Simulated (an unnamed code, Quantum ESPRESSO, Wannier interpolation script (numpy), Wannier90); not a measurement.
## 1 ML Cr on Nb(001), 1 substrate layers: anisotropy of the anomalous Hall effect

The moments of 1 ML Cr on Nb(001), 1 substrate layers are set along different axes. Does the Hall vector follow them, and does its size change?

Method: PBE, plane waves, spinors with spin–orbit coupling; Wannier interpolation on the unnamed code's states.

## (1) Set-up

The cell holds 2 atoms: 1 Nb and 1 Cr. Cell: a = 3.328 Å, b = 3.328 Å, c = 15.366 Å, α = 90.0°, β = 90.0°, γ = 90.0°. pseudomorphic film on a typed substrate lattice, hard-sphere layer spacings, unrelaxed, 14 A of vacuum. Vacuum lies along c.

 

## (2) Self-consistent run, the unnamed code

Without spin–orbit coupling the anomalous Hall conductivity of a collinear magnet vanishes, so the run uses two-component states. It also sets the energy scale for the windows of the Wannier step. With the coupling on, the direction of the moments lowers the symmetry and decides which components may be finite. A path through the zone is solved too, as a test for the model.

Starting order: parallel moments, majority spin along (0.00, 0.00, 1.00).

The input, input.yaml:

```yaml
crystal:
  lattice:
    - [3.3279, 0.0, 0.0]
    - [0.0, 3.3279, 0.0]
    - [0.0, 0.0, 15.366202]
  atoms:
    - { symbol: Nb, position: [0.0, 0.0, 0.455545] }
    - { symbol: Cr, position: [0.5, 0.5, 0.544455], spin: 2.5, spin_axis: [0.0, 0.0, 1.0] }
kpoints:
  mp_grid: { grid: [6, 6, 1] }
  band_path:
    path: [[0.0, 0.0, 0.0], [0.0, 0.5, 0.0], [0.5, 0.5, 0.0], [0.0, 0.0, 0.0]]
    npoints: 15
scf:
  occupations: { method: fermi_dirac, width: 0.05 }
  n_extra_bands: 27
  max_iter: 120
hamiltonian:
  xc: pbe
  pseudopotentials: { kind: nc_fr }
magnetization:
  noncollinear: true
  spin_orbit: true
basis:
  ecutwfc: 1020.0
output:
  write_bands: true
  eigenvalues: true
checkpoint:
  write: ck
```

Run with:

```bash
dft run input.yaml --threads 2 --pin off --max-ram 6144MiB --backend cpu --events-out ev --progress --plain --runs-dir out
```

Numbers of over 12 decimals in the logs are rounded to 6 here.

The log of the run:

```text
Warning: basis.ecutwfc = 1020 eV is below the records' recommended 1278.935154 eV, and the density's cutoff is lower with it unless basis.ecutrho_ratio is high enough to keep the records' density cutoff: compare with a run at a higher cutoff
scf.n_extra_bands = 27 over 27 filled bands (N_el = 27.0): the run solves 54 bands
Engine: dft, aarch64-unknown-linux-gnu
Pseudopotentials: kind: nc_fr
[...]
k-point 0: bands = [... 23 lower, -0.5900, -0.5538, -0.1718, -0.0445, 0.9348, 0.9843, 1.0729, 1.0804, ... 23 higher]
  k-point 1: bands = [... 23 lower, -0.7901, -0.6103, -0.2423, 0.3383, 0.6232, 0.8786, 0.9330, 1.1371, ... 23 higher]
  k-point 2: bands = [... 23 lower, -0.8515, -0.6305, -0.4235, 0.1348, 0.4743, 0.8454, 1.3703, 1.5421, ... 23 higher]
  k-point 9: bands = [... 23 lower, -0.4320, 0.1300, 0.3385, 0.4580, 0.4634, 1.6031, 1.6718, 2.1094, ... 23 higher]
[key lines of the parts left out:]
SCF converged after 16 iterations
Magnetization: |M| = 1.1926 μB,  M = (-0.0000, -0.0000, +1.1926) μB
Free energy (F): -4112.726530 eV
Fermi energy:    0.363451 eV
```

Elapsed: 2.2 min, on 2 threads of Arm Neoverse V2, shared host; peak memory 1.9 GiB; 4.4 min of CPU time.

Read from the output:

| Property | Result |
| --- | --- |
| Fermi energy | 0.3635 eV |
| magnetization | 1.193 μB |

The run ends ferrimagnetic, in the typed pattern.

The cutoff lies under the one recommended for these potentials, to save time; total energies need not be converged at it.

## (3) The Wannier set

The dense sums are done on a tight-binding model made from this coarse mesh. The frozen window covers the Fermi energy, where the model has to be best; the outer window reaches high to give the trial orbitals states to project on.

Trial orbitals: Nb 5s, Nb 5p, Nb 4d, Cr 4s, Cr 4p and Cr 3d (36 spinor functions). The windows are counted from the Fermi energy of the run before: outer to 38.0 eV above it, frozen to 3.0 eV.

input.yaml, the sections that differ from step 2:

```yaml
kpoints:
  mp_grid: { grid: [6, 6, 1] }
checkpoint:
  read: ck
  post_process_only: true
output:
  wannier:
    kmesh: [4, 4, 1]
    projections:
      - { species: Nb, l: s, shell: 5 }
      - { species: Nb, l: p, shell: 5 }
      - { species: Nb, l: d, shell: 4 }
      - { species: Cr, l: s, shell: 4 }
      - { species: Cr, l: p, shell: 4 }
      - { species: Cr, l: d, shell: 3 }
    seedname: w
    disentanglement:
      window: [-4.45, 38.36]
      frozen_window: [-4.45, 3.36]
      conv_tol: 1.0e-07
      mix: 1.0
    minimise: true
    conv_tol: 1.0e-05
    max_iter: 1500
    write_tb: true
    ahc: { kmesh: [16, 16, 1], sigma_tolerance_s_per_cm: 10.0 }
# crystal, scf, hamiltonian, magnetization, basis: as in step 2
```

The log of the run:

```text
[...]
Nb: the file doesn't list 5p, so it is added from the neutral free atom
Cr: the file doesn't list 4p, so it is added from the neutral free atom
[...]
Crystal: 2 atoms, lattice volume = 170.179 Å³
Basis set: ecut = 1020 eV, 12657 PW (Γ)
Bands: 54, of which v1, the nominal top of the filled ones, is band 27 counted from 1 (26 counted from 0)
Symmetry: 4 space group operations + 4 with time reversal
[...]
WARN: <dir> 214 periodic images of 206 elements of H(R) lie 4.88e-4 to 1.95e-3 Å beyond their element's nearest image, near the 9.77e-4 Å window within which an element is shared among its images; whether they share it moves the interpolated H(k) by 2.0e-2 eV (Frobenius norm, root mean square over the Brillouin zone); at the model's own mesh points H(k) does not change
[key lines of the parts left out:]
Magnetization: |M| = 1.1926 μB,  M = (-0.0000, -0.0000, +1.1926) μB
Free energy (F): -4112.726530 eV
Fermi energy:    0.363451 eV
```

It took 9.8 min on 2 threads; peak memory 3.4 GiB; 19 min of CPU time.

Numbers from this step:

```
gauge-invariant spread                         : 33.80 Å²
total spread                                   : 40.03 Å²
line searches of the spread                    : 78
subspace iterations                            : 1928
mean miss of frozen states between mesh points : 0.01329 eV
```

The run warns that some states missed the solver's threshold; the test on the path below shows whether that reached the model.

## (4) Interpolation on dense meshes

The Berry curvature peaks sharply where spin–orbit coupling splits states near the Fermi energy, so the sum is repeated on finer meshes, and a temperature smooths the occupation step.

A script picks the subspace from the projections, lowers the spread by a short descent, and takes spin and orbital operators from the orthonormalised projections. Pairs of states closer than 0.02 eV are damped in the spin and orbital sums (the key broadening serves the optics alone). Meshes are rounded to multiples of the Wannier mesh, and the results are averaged over the point group, which imposes its zeros and equalities. The tops of the windows are set anew from the energies on the Wannier mesh. The cell holds 15.4 Å along the normal, vacuum included. Logs give S/cm of that cell; tables and results give the sheet's conductance, and components with a current or field along the normal have no meaning. The axis is that of the majority spin, which the programs print as a positive magnetization.

The input, berry.in:

```
seed = w
model = projections
fermi_energy = 0.36345
temperature = 300
threads = 2
electrons = 11
moments = -0.000 0.000 -1.040  -0.000 0.000 2.629
meshes = 48 48 1  104 104 1  156 156 1
reduce_mesh = true
outer_window = -4.45 38.01
frozen_window = -4.45 3.36
subspace_iterations = 15
spread_steps = 150
start = atomic
broadening = 0.1
plane = -0.5 -0.5 -0.0  1 0 0  0 1 0
plane_points = 61
node_window = 0.2
node_mesh = 14
tight_binding_limit = true
bands_file = bands.tsv
path = 0 0 0  0 0.5 0  0.5 0.5 0  0 0 0
check_window = 1.5
```

Run with:

```bash
python berry.py berry.in
```

The log of the run:

```text
Wannier interpolation of Berry-phase quantities

 bands 230, functions 36, k-points 16 (4 4 1), neighbours 6
 states in the outer window: 190 to 213; frozen: 20 to 23
 subspace: Omega_I = 35.0233 A^2 after 15 iterations; least singular value of the projections 7.94e-02; spread descent 41 steps; share on the trial orbitals 0.9461
 total spread 48.7849 A^2
   n      centre (A)                     spread (A^2)
   1    0.0000    0.0000    7.7556     1.3684
   2    0.0000    0.0000    7.7908     1.3526
   3    0.0000    0.0000    5.5376     1.7940
   4    0.0000    0.0000    5.5954     1.8200
   5    0.0000    0.0000    6.3886     2.0836
   6    0.0000    0.0000    6.3752     2.0655
[...]
sums are averaged over 8 operations of the point group (4 with time reversal)
 Fermi level of the model for 11 electrons at 300 K: 0.3407 eV (-23 meV from the typed one)

 bands on the path within 1.5 eV of the Fermi level: miss against the run's own, r.m.s. 23.9 meV, largest 125 meV (935 levels)
 model ready after 8 s

 anomalous Hall conductivity at the Fermi level (S/cm)
   mesh            T = 0: yz          zx          xy    |  T: yz          zx          xy       seconds   points summed
   48   48    1          0.0         0.0       -78.3  |         0.0         0.0      -382.2       2.9      2304
  104  104    1          0.0         0.0      -106.1  |         0.0         0.0      -349.7       2.0      1680
  156  156    1          0.0         0.0      -111.6  |         0.0         0.0      -239.0       4.3      3360
 mesh 48 48 1: spin Hall z:xy x:yz y:zx     104.3      -2.8      10.2; orbital     568.8      76.0     287.9; Nernst   0.000   0.000   1.985
 mesh 104 104 1: spin Hall z:xy x:yz y:zx      83.4      -2.8      10.2; orbital     564.2      76.0     282.2; Nernst   0.000   0.000   0.873
 mesh 156 156 1: spin Hall z:xy x:yz y:zx      65.2      -2.8       9.8; orbital     556.8      76.0     276.7; Nernst   0.000   0.000   0.551
 without the off-diagonal position elements, mesh 104 104 1, at T:         0.0         0.0      -349.5
 largest part removed by the averaging on the shifted mesh 48 48 1 (noise of model and mesh): ahc 0, shc 3, ohc 26

 at the Fermi level, T = 300 K: states below 11.000, density of states 3.024 /eV a cell
 anomalous Nernst conductivity yz zx xy (A/(m K)):     0.000     0.000     0.551
 plasma energies xx yy zz (eV):    2.295    2.295    0.000
 spin moment of the model (muB):    0.000    0.000    1.175
 orbital moment about the atoms (muB):   0.0000   0.0000   0.0291
 spin Hall conductivity ((hbar/e) S/cm); rows current, columns field
   x         0.0        0.0        0.0
             0.0        0.0       -2.8
             0.0       -9.8        0.0
   y         0.0        0.0        2.8
             0.0        0.0        0.0
             9.8        0.0        0.0
   z         0.0       65.2        0.0
           -65.2        0.0        0.0
             0.0        0.0        0.0
 orbital (atom-centred) Hall conductivity ((hbar/e) S/cm); rows current, columns field
   x         0.0        0.0        0.0
             0.0        0.0       76.0
             0.0     -276.7        0.0
   y         0.0        0.0      -76.0
             0.0        0.0        0.0
           276.7        0.0        0.0
   z         0.0      556.8        0.0
          -556.8        0.0        0.0
             0.0        0.0        0.0
 Berry curvature dipole D_ab:   0.0000   0.0003   0.0000  -0.0003   0.0000   0.0000   0.0000   0.0000   0.0000

[...]
curvature map on 61 x 61 points: largest |Omega| x y z (A^2)        2.6        2.6      689.2

 touching points of neighbouring bands within 0.2 eV: 0 found (0 s; the search isn't exhaustive)
    k (fractional)              lower band  E-EF (eV)  Chern number

 done after 21 s
```

The job ended after 22 s (2 threads; peak memory 0.42 GiB).

Counting electrons on the dense mesh moves the Fermi energy by -23 meV from the typed one; the mesh and smearing of the self-consistent run and the miss of the model all enter. All sums of the script use the moved value.

The model follows the run's bands within 1.5 eV of the Fermi energy to 24 meV r.m.s. and 125 meV at worst, inside the 50 and 400 meV that were set as limits.

On the meshes from coarse to fine the Hall conductance at 300 K reads -1.516, -1.387 and -0.948 e²/h. The last step changes it by about 46 %, so the sum is not converged.

On the meshes from coarse to fine the spin Hall component z:xy at 300 K reads 0.414, 0.331 and 0.259 (hbar/e) e²/h. The last step changes it by about 28 %, so the sum is not converged.

T = 300 K, mesh [156, 156, 1]. Table of anomalous Hall conductivity, xy by shift of the Fermi energy, zero at the neutral filling:

| shift of the Fermi energy (eV) | anomalous Hall conductivity, xy (e²/h) |
| --- | --- |
| -1.50 | -0.087 |
| -1.35 | -0.144 |
| -1.20 | 0.008 |
| -1.05 | -0.053 |
| -0.95 | -0.107 |
| -0.80 | 0.51 |
| -0.65 | 0.07 |
| -0.50 | 0.036 |
| -0.35 | 0.004 |
| -0.20 | -0.122 |
| -0.05 | -0.694 |
| 0.00 | -0.948 |
| 0.05 | -0.777 |
| 0.20 | 0.465 |
| 0.35 | 0.392 |
| 0.50 | 0.125 |
| 0.65 | 0.17 |
| 0.80 | -0.042 |
| 0.95 | 0.553 |
| 1.05 | 1.23 |
| 1.20 | 1.98 |
| 1.35 | 0.254 |
| 1.50 | 0.03 |

T = 300 K, mesh [156, 156, 1]. The spin Hall conductivity, z:xy by shift of the Fermi energy, zero at the neutral filling:

| shift of the Fermi energy (eV) | spin Hall conductivity, z:xy ((hbar/e) e²/h) |
| --- | --- |
| -1.50 | -0.094 |
| -1.40 | 0.187 |
| -1.35 | 0.043 |
| -1.25 | -0.278 |
| -1.20 | -0.455 |
| -1.10 | -0.339 |
| -1.00 | 0.017 |
| -0.95 | 0.089 |
| -0.85 | -0.057 |
| -0.75 | -0.186 |
| -0.70 | -0.07 |
| -0.60 | 0.032 |
| -0.55 | 0.053 |
| -0.45 | 0.039 |
| -0.35 | 0.049 |
| -0.30 | 0.049 |
| -0.20 | 0.057 |
| -0.10 | -0.141 |
| -0.05 | -0.061 |
| 0.00 | 0.259 |
| 0.05 | 0.332 |
| 0.10 | 0.234 |
| 0.20 | 0.215 |
| 0.30 | 0.226 |
| 0.35 | 0.212 |
| 0.45 | 0.192 |
| 0.55 | 0.385 |
| 0.60 | 0.7 |
| 0.70 | 1.65 |
| 0.75 | 1.23 |
| 0.85 | 0.351 |
| 0.95 | 0.01 |
| 1.00 | -0.141 |
| 1.10 | -0.612 |
| 1.20 | -0.586 |
| 1.25 | -0.172 |
| 1.35 | 0.062 |
| 1.40 | 0.116 |
| 1.50 | 0.188 |

## (5) Self-consistent run, the unnamed code

The moments are set along another axis, and the chain is run anew.

Starting order: parallel moments, majority spin along (1.00, 0.00, 0.00).

input.yaml, the sections that differ from step 3:

```yaml
crystal:
  lattice:
    - [3.3279, 0.0, 0.0]
    - [0.0, 3.3279, 0.0]
    - [0.0, 0.0, 15.366202]
  atoms:
    - { symbol: Nb, position: [0.0, 0.0, 0.455545] }
    - { symbol: Cr, position: [0.5, 0.5, 0.544455], spin: 2.5, spin_axis: [1.0, 0.0, 0.0] }
kpoints:
  mp_grid: { grid: [6, 6, 1] }
  band_path:
    path: [[0.0, 0.0, 0.0], [0.0, 0.5, 0.0], [0.5, 0.5, 0.0], [0.0, 0.0, 0.0]]
    npoints: 15
output:
  write_bands: true
  eigenvalues: true
checkpoint:
  write: ck
# scf, hamiltonian, magnetization, basis: as in step 3
```

Run with:

```bash
dft run input.yaml --threads 2 --pin off --max-ram 6144MiB --backend cpu --events-out ev --progress --plain --runs-dir out
```

The log of the run:

```text
[...]
Crystal: 2 atoms, lattice volume = 170.179 Å³
Basis set: ecut = 1020 eV, 12657 PW (Γ)
Bands: 54, of which v1, the nominal top of the filled ones, is band 27 counted from 1 (26 counted from 0)
Symmetry: 2 space group operations + 2 with time reversal
[...]
k-points: 24 of 36
[...]
k-point 0: bands = [... 23 lower, -0.5762, -0.5615, -0.1700, -0.0453, 0.9416, 0.9803, 1.0277, 1.1264, ... 23 higher]
  k-point 1: bands = [... 23 lower, -0.8034, -0.5950, -0.2699, 0.3612, 0.5942, 0.9078, 0.9463, 1.1673, ... 23 higher]
  k-point 2: bands = [... 23 lower, -0.8418, -0.6362, -0.4403, 0.1211, 0.4871, 0.8620, 1.3904, 1.5395, ... 23 higher]
  k-point 23: bands = [... 23 lower, -0.7493, -0.3852, -0.0035, 0.1404, 0.5972, 0.7997, 1.1783, 1.7588, ... 23 higher]
[key lines of the parts left out:]
SCF converged after 19 iterations
Magnetization: |M| = 1.1912 μB,  M = (+1.1912, +0.0000, -0.0000) μB
Free energy (F): -4112.726413 eV
Fermi energy:    0.363667 eV
```

It took 4 min on 2 threads; peak memory 1.9 GiB.

This step gave:

```yaml
fermi_energy: 0.3637 eV
magnetization: 1.191 μB
```

The run ends ferrimagnetic, in the typed pattern.

(Part 1 of 2 ends here.)

[Logs and program files are shortened in this print: banners, set-up blocks, solver, clock and traceback lines can be left out without a mark of their own.]

[Logs are printed without paths, hosts, clocks, repeated set-up lines and the standing remarks that a program may print on its own settings, such as how far it seeks lower states.]

[Hosts, paths, dates, database ids (printed as entryN), source tags and the programs' standing remarks are cut or masked in the printed files.]

[Where a cell is said to come from a database of computed structures, the database is the Materials Project.]

[Lattice constants of own cells that a recipe calls measured were typed without a cited source.]

[This study's Quantum ESPRESSO runs used version 7.5.]
